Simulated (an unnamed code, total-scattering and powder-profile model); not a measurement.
## The PDF of Sc3AlSn

Space group Pm-3m (no. 221), a = 5.0206 Å.

```
site  atom    x    y    z
  1a    Sn    0    0    0
  3c    Sc  1/2  1/2    0
  1b    Al  1/2  1/2  1/2
```

The structure is made up (other elements in a known structure type) and was relaxed with DFT (PBEsol) in that symmetry; it need not be stable.

G(r) = 4πr[ρ(r) − ρ₀] is calculated in real space: each pair gives a Gaussian of variance (Ui + Uj)(1 − δ₂/r² + Qbroad²r²) and weight bi bj/⟨b⟩², damped by exp(−(Qdamp r)²/2) and cut at Qmax. Settings: neutron weights, Uiso Sn 0.0036, Sc 0.0063, Al 0.0063 Å², Qmax 35 Å⁻¹, Qdamp 0.01 Å⁻¹, Qbroad 0.02 Å⁻¹, δ₂ 2.5 Å², r up to 12.0 Å.

Q: Where are the maxima of G(r), and which pairs make the first ones?

| maximum (Å) | G (Å⁻²) | heaviest pairs near it |
| --- | --- | --- |
| 2.51 | 0.9 | Sc–Al 2.510 Å, 2 per Sc on average |
| 3.55 | 12.9 | Sc–Sc 3.550 Å, 8 per Sc on average; Sn–Sc 3.550 Å, 12 per Sn on average |

Weights bi bj/⟨b⟩² an atom pair: Sn–Sn 0.45, Sn–Sc 0.88, Sn–Al 0.25, Sc–Sc 1.74, Sc–Al 0.49, Al–Al 0.14.

Maxima of clear prominence from the shortest distance on, r in Å (G in Å⁻²): 2.51 (0.9), 3.55 (12.9), 5.02 (2.8), 5.61 (0.3), 6.15 (12.5), 7.10 (3.7), 7.53 (-0.9), 7.94 (7.9), 8.70 (-0.4), 9.39 (15.1), 10.65 (7.8), 11.23 (3.5), 11.77 (2.1).

```json
{"r (Å)": "1.00", "G (Å⁻²)": "-0.49"}
{"r (Å)": "1.20", "G (Å⁻²)": "-0.59"}
{"r (Å)": "1.40", "G (Å⁻²)": "-0.69"}
{"r (Å)": "1.60", "G (Å⁻²)": "-0.80"}
{"r (Å)": "1.80", "G (Å⁻²)": "-0.90"}
{"r (Å)": "2.00", "G (Å⁻²)": "-1.00"}
{"r (Å)": "2.20", "G (Å⁻²)": "-1.09"}
{"r (Å)": "2.40", "G (Å⁻²)": "-0.23"}
{"r (Å)": "2.60", "G (Å⁻²)": "-0.02"}
{"r (Å)": "2.80", "G (Å⁻²)": "-1.38"}
{"r (Å)": "3.00", "G (Å⁻²)": "-1.49"}
{"r (Å)": "3.20", "G (Å⁻²)": "-1.57"}
{"r (Å)": "3.40", "G (Å⁻²)": "2.68"}
{"r (Å)": "3.60", "G (Å⁻²)": "11.02"}
{"r (Å)": "3.80", "G (Å⁻²)": "-1.33"}
{"r (Å)": "4.00", "G (Å⁻²)": "-1.98"}
{"r (Å)": "4.20", "G (Å⁻²)": "-1.87"}
{"r (Å)": "4.40", "G (Å⁻²)": "-1.52"}
{"r (Å)": "4.60", "G (Å⁻²)": "-2.26"}
{"r (Å)": "4.80", "G (Å⁻²)": "-1.80"}
{"r (Å)": "5.00", "G (Å⁻²)": "2.71"}
{"r (Å)": "5.20", "G (Å⁻²)": "-1.35"}
{"r (Å)": "5.40", "G (Å⁻²)": "-2.22"}
{"r (Å)": "5.60", "G (Å⁻²)": "0.28"}
{"r (Å)": "5.80", "G (Å⁻²)": "-2.11"}
{"r (Å)": "6.00", "G (Å⁻²)": "2.69"}
{"r (Å)": "6.20", "G (Å⁻²)": "10.74"}
{"r (Å)": "6.40", "G (Å⁻²)": "-2.26"}
{"r (Å)": "6.60", "G (Å⁻²)": "-3.27"}
{"r (Å)": "6.80", "G (Å⁻²)": "-3.20"}
{"r (Å)": "7.00", "G (Å⁻²)": "1.22"}
{"r (Å)": "7.20", "G (Å⁻²)": "1.17"}
{"r (Å)": "7.40", "G (Å⁻²)": "-2.10"}
{"r (Å)": "7.60", "G (Å⁻²)": "-1.38"}
{"r (Å)": "7.80", "G (Å⁻²)": "1.39"}
{"r (Å)": "8.00", "G (Å⁻²)": "6.03"}
{"r (Å)": "8.20", "G (Å⁻²)": "-2.94"}
{"r (Å)": "8.40", "G (Å⁻²)": "-3.18"}
{"r (Å)": "8.60", "G (Å⁻²)": "-1.59"}
{"r (Å)": "8.80", "G (Å⁻²)": "-1.74"}
{"r (Å)": "9.00", "G (Å⁻²)": "-2.67"}
{"r (Å)": "9.20", "G (Å⁻²)": "0.23"}
{"r (Å)": "9.40", "G (Å⁻²)": "15.06"}
{"r (Å)": "9.60", "G (Å⁻²)": "-1.60"}
{"r (Å)": "9.80", "G (Å⁻²)": "-4.58"}
{"r (Å)": "10.00", "G (Å⁻²)": "-2.59"}
{"r (Å)": "10.20", "G (Å⁻²)": "-2.83"}
{"r (Å)": "10.40", "G (Å⁻²)": "-1.30"}
{"r (Å)": "10.60", "G (Å⁻²)": "6.67"}
{"r (Å)": "10.80", "G (Å⁻²)": "0.00"}
{"r (Å)": "11.00", "G (Å⁻²)": "-3.48"}
{"r (Å)": "11.20", "G (Å⁻²)": "3.20"}
{"r (Å)": "11.40", "G (Å⁻²)": "-1.10"}
{"r (Å)": "11.60", "G (Å⁻²)": "-1.52"}
{"r (Å)": "11.80", "G (Å⁻²)": "1.81"}
{"r (Å)": "12.00", "G (Å⁻²)": "-4.73"}
```

Measured cost: 5.8 s on 4 threads of Arm Neoverse V2, shared host (unnamed code, cell relaxation, PBEsol, Sc3AlSn, 5 atoms, k-mesh 6×6×6, cutoff 420 eV).

[Logs are printed without paths, hosts, clocks, repeated set-up lines and the standing remarks that a program may print on its own settings, such as how far it seeks lower states.]

[A formula made up here can match a known compound.]
